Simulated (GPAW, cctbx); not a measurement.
# AgI: deformation density and structure factors from DFT

Question: by how much does bonding change the X-ray structure factors of AgI, and what does a routine refinement make of it?

The structure was built from the wurtzite structure type, with a starting volume within about 10 % of a database entry's, and then relaxed; it need not be the stable form. All numbers below are calculated.

## Step 1: Relax the structure

The density hangs on the geometry, so cell and atoms are relaxed first, with the symmetry held. The cutoff is set higher than for the density because stress converges slowly with plane waves.

Settings: GPAW 26.7.0, PBE, 570 eV, 4×4×2 k-points (along the axes of the calculation cell), Fermi–Dirac width 0.05 eV, BFGS to 0.03 eV/Å.

```text
cell
1.0
     4.671778993    0.000000000    0.000000000
    -2.335889497    4.045879289    0.000000000
     0.000000000    0.000000000    7.683218673
Ag I
2 2
Direct
0.333333333 0.666666667 0.000000000
0.666666667 0.333333333 0.500000000
0.333333333 0.666666667 0.377000000
0.666666667 0.333333333 0.877000000
```

```console
$ OMP_NUM_THREADS=1 mpirun -n 4 gpaw python run.py > gpaw.log
```

```text
BFGS:    0       -9.757068        0.114913
BFGS:    1       -9.757613        0.106842
BFGS:    2       -9.761020        0.006911
cell  4.6984 4.6984 7.6809  90.00 90.00 120.00
volume 146.839 A^3, largest force 0.004 eV/A, largest stress 0.03 GPa
```

After 2 steps the volume has changed by +1.1 % and the energy by -0.004 eV; the largest stress left is 0.03 GPa. It took 36 s on 4 cores of Arm Neoverse N1 (shared host), peak memory 0.92 GiB.

Relaxed structure: P6_3mc (no. 186), a = 4.6984 Å, b = 4.6984 Å, c = 7.6809 Å, α = 90.00°, β = 90.00°, γ = 120.00°.

| atom | mult. | x | y | z |
| --- | --- | --- | --- | --- |
| I1 | 2 | 1/3 | 2/3 | 0.3756 |
| Ag1 | 2 | 1/3 | 2/3 | 0.0014 |

## Step 2: Density and charge transfer

X-rays see the whole electron density, so the PAW density is rebuilt with its core regions. Subtracting spherical free atoms from the same code cancels the cores and leaves the deformation density Δρ, the part due to bonding.

Settings: PBE, 450 eV, 5×5×3 k-points (along the axes of the calculation cell), Fermi–Dirac width 0.05 eV; primitive cell of 4 atoms.

```console
$ OMP_NUM_THREADS=1 mpirun -n 4 gpaw python run.py > gpaw.log
```

```text
|iter:   1|       0s |   -9.885822 | -0.68 |       |
|iter:   2|       1s |   -9.852599 | -2.77 | -1.63 |
|iter:   3|       2s |   -9.755194 | -2.00 | -1.67 |
...
|iter:   6|       5s |   -9.753575c| -5.73 | -3.32 |
|iter:   7|       6s |   -9.753582c| -6.74 | -3.72 |
|iter:   8|       7s |   -9.753582c| -7.55c| -4.84c|
```

```text
grid (48, 48, 80)  electrons 200.000  moved by bonding 0.494 e
deformation density beyond 0.5 A of the nuclei: max 0.077, min -0.054 e/A^3
atom        x       y       z   Voronoi charge  moment
I 1    0.3333  0.6667  0.3756     -0.096       0.00
I 2    0.6667  0.3333  0.8756     -0.096       0.00
Ag3    0.3333  0.6667  0.0014      0.096       0.00
Ag4    0.6667  0.3333  0.5014      0.096       0.00
mean inner potential of superposed free atoms 12.665 V
total magnetic moment 0.000 muB
```

Deformation density in a plane through the shortest contact of the I atom at the origin, in 0.01 e/Å³ (clipped at ±99); x from -1.6 to 4.5 Å, y from 2.4 down to -2.4 Å:

```text
 -2   .   .  -1  -1   0   0   0   0   0   0  -1  -1   .   .  -1
 -3  -3  -3  -4   0   0   0   0   0   0   0   1   2   0  -1   0
 -1  -1   0   2   2   1   0   0   0   0   1   3   4   4   2   0
  0   1   3   5   3   1   0   0   0   0   0   1   2   3   2   1
  0   1   2   2   0  -1   1   2   1  -1  -4  -4  -4   0   1   0
  0   0  -1  -1   .  -1   1   3   2  -4  -1   .   2  -3   0   0
  0  -1  -2   .   .   .   1   5   2  -4   .   .   .  -2   0   0
  0  -1  -1  -1   .  -1   1   3   2  -4  -1   .  -2  -3   0   0
  0   0   0  -1  -1  -2   0   1   1   0  -2  -2  -4  -1   0   0
  0   0   0   0  -1  -1   0   0   0   0   0   0  -1   0   0   0
  0   0   0   0   0   0   0   0   0   0   0   0   0   0   0   0
  0   0   0   0   0   0   0   0   0   0   0   0   0   0   0   0
  0   0   0   0   0   0   0   0   0   0   0   0   0   0   0   0
```

Atoms in or within 0.15 Å of the plane: I (0.0, 0.0), Ag (2.9, 0.0) Å. Dots mark points within about 0.45 Å of a nucleus; large values next to them are atomic features.

I gains most (-0.10 e) and Ag loses most (+0.10 e), as electronegativity suggests. Such charges fall far short of formal ones, since overlapping free atoms already put density on their neighbours. Along the shortest contact from the I atom at the map's origin, I–Ag at 2.87 Å, Δρ is +0.04 e/Å³ at the midpoint; the highest value on the line, +0.10, lies at the edge of the range, 0.5 Å from Ag, and is an atomic rather than a bond feature: little piles up between the atoms. Point values carry grid noise of about 0.01 e/Å³. The run needed 8 iterations, 14 s.

## Step 3: Structure factors

The Fourier components of Δρ, added to those of the free atoms, give the static X-ray structure factors; the Mott–Bethe relation turns them into the Fourier components V of the potential that fast electrons feel.

```text
static structure factors of the conventional cell: F in electrons, V (Mott-Bethe) in volts
   h  k  l      d  |F| table  |F| free   |F| DFT   change   |V| free  |V| DFT  change %
   1  0  0  4.0689    90.319    90.316    90.360    0.044     5.005    4.982     -0.5
   0  0  2  3.8405   125.910   125.901   125.955    0.053     6.913    6.886     -0.4
   1  0  1  3.5956    59.367    59.369    59.399    0.029     3.268    3.249     -0.6
   1  0  2  2.7929    58.540    58.516    58.487   -0.029     2.907    2.914      0.2
   1  1  0  2.3492   157.821   157.734   157.582   -0.152     7.281    7.307      0.4
   1  0  3  2.1670   123.274   123.210   123.074   -0.136     5.483    5.502      0.4
   2  0  0  2.0345    75.002    74.964    74.789   -0.175     3.235    3.257      0.7
   1  1  2  2.0040   105.043   104.998   104.853   -0.145     4.500    4.519      0.4
   2  0  1  1.9666    49.841    49.835    49.868    0.032     2.122    2.119     -0.2
   0  0  4  1.9202     8.467     8.616     8.544   -0.072     0.413    0.421      2.1
   2  0  2  1.7978    50.293    50.274    50.147   -0.127     2.035    2.048      0.6
   1  0  4  1.7366     4.295     4.343     4.318   -0.026     0.165    0.168      1.5
   2  0  3  1.5928   108.706   108.663   108.680    0.017     4.114    4.113     -0.0
   2  1  0  1.5379    66.572    66.547    66.594    0.047     2.470    2.466     -0.1
```

The largest X-ray change is -0.17 e on 200, 0.2 % of |F|. For electrons V goes as (Z − F)/g², so a change of F counts against Z − F, which is small at low angle and wherever the atoms' terms cancel: |V| of 004 moves by +2.1 % (0.41 to 0.42 V) against -0.8 % in |F|. The tabulated Hartree–Fock atoms differ from the free DFT atoms by up to 0.15 e, so the choice of reference atom matters too.

## Step 4: Refining ordinary atoms against data with bonding

Routine crystallography fits spherical atoms. To see the bias, intensities are simulated from tabulated atoms plus the DFT change ΔF, so that bonding alone can misfit (9156 reflections of the full sphere, merged to the counts below, to 0.4 Å, 0.5 % proportional noise plus counting noise, assumed isotropic U as listed, Δρ smeared by the mean U) and refined with cctbx over different ranges.

| range | data | R1 | GooF | U I1 (true 0.0081) | U Ag1 (true 0.0085) | largest shift (Å) | Δρ max, min (e/Å³) |
| --- | --- | --- | --- | --- | --- | --- | --- |
| all data | 963 | 0.0041 | 0.94 | 0.0081 | 0.0085 | 0.0001 | 0.29, -0.22 |
| low resolution, d > 0.84 | 124 | 0.0022 | 1.02 | 0.0081 | 0.0084 | 0.0001 | 0.09, -0.06 |
| high order, d < 0.75 | 796 | 0.0052 | 0.94 | 0.0081 | 0.0085 | 0.0000 | 0.32, -0.22 |
| occupancies free, d > 0.7 | 202 | 0.0025 | 1.00 | 0.0081 | 0.0085 | 0.0000 | 0.12, -0.10 |

With all data GooF is 0.94, so at this noise the bonding hardly shows; the top residual peak lies 0.64 Å from Ag and 2.23 Å from I. No U is off by more than 3 s.u. at low resolution. With I1 held at 1 and the scale free, the other occupancies refine to Ag1 1.000(0.002), within three s.u. of full.

## Step 5: Answer

Bonding moves 0.49 e in the primitive cell of AgI and changes the structure factors of the conventional cell in the table above by at most 0.17 e (200, 0.2 %), and among reflections above 2 % of the strongest by up to 0.8 % (004). The shortest bond, I–Ag, has Δρ = +0.04 e/Å³ at its midpoint. With all data GooF is 0.94, so at this noise the bonding hardly shows. Limits: static density, frozen cores, no spin–orbit coupling.

[Outputs are excerpts: Python notices, other lines and further rows are left out; steps that failed or that the build refused (PBEsol, TPSS) are not shown.]

[Logs are printed without paths, hosts, clocks, repeated set-up lines and the standing remarks that a program may print on its own settings, such as how far it seeks lower states.]
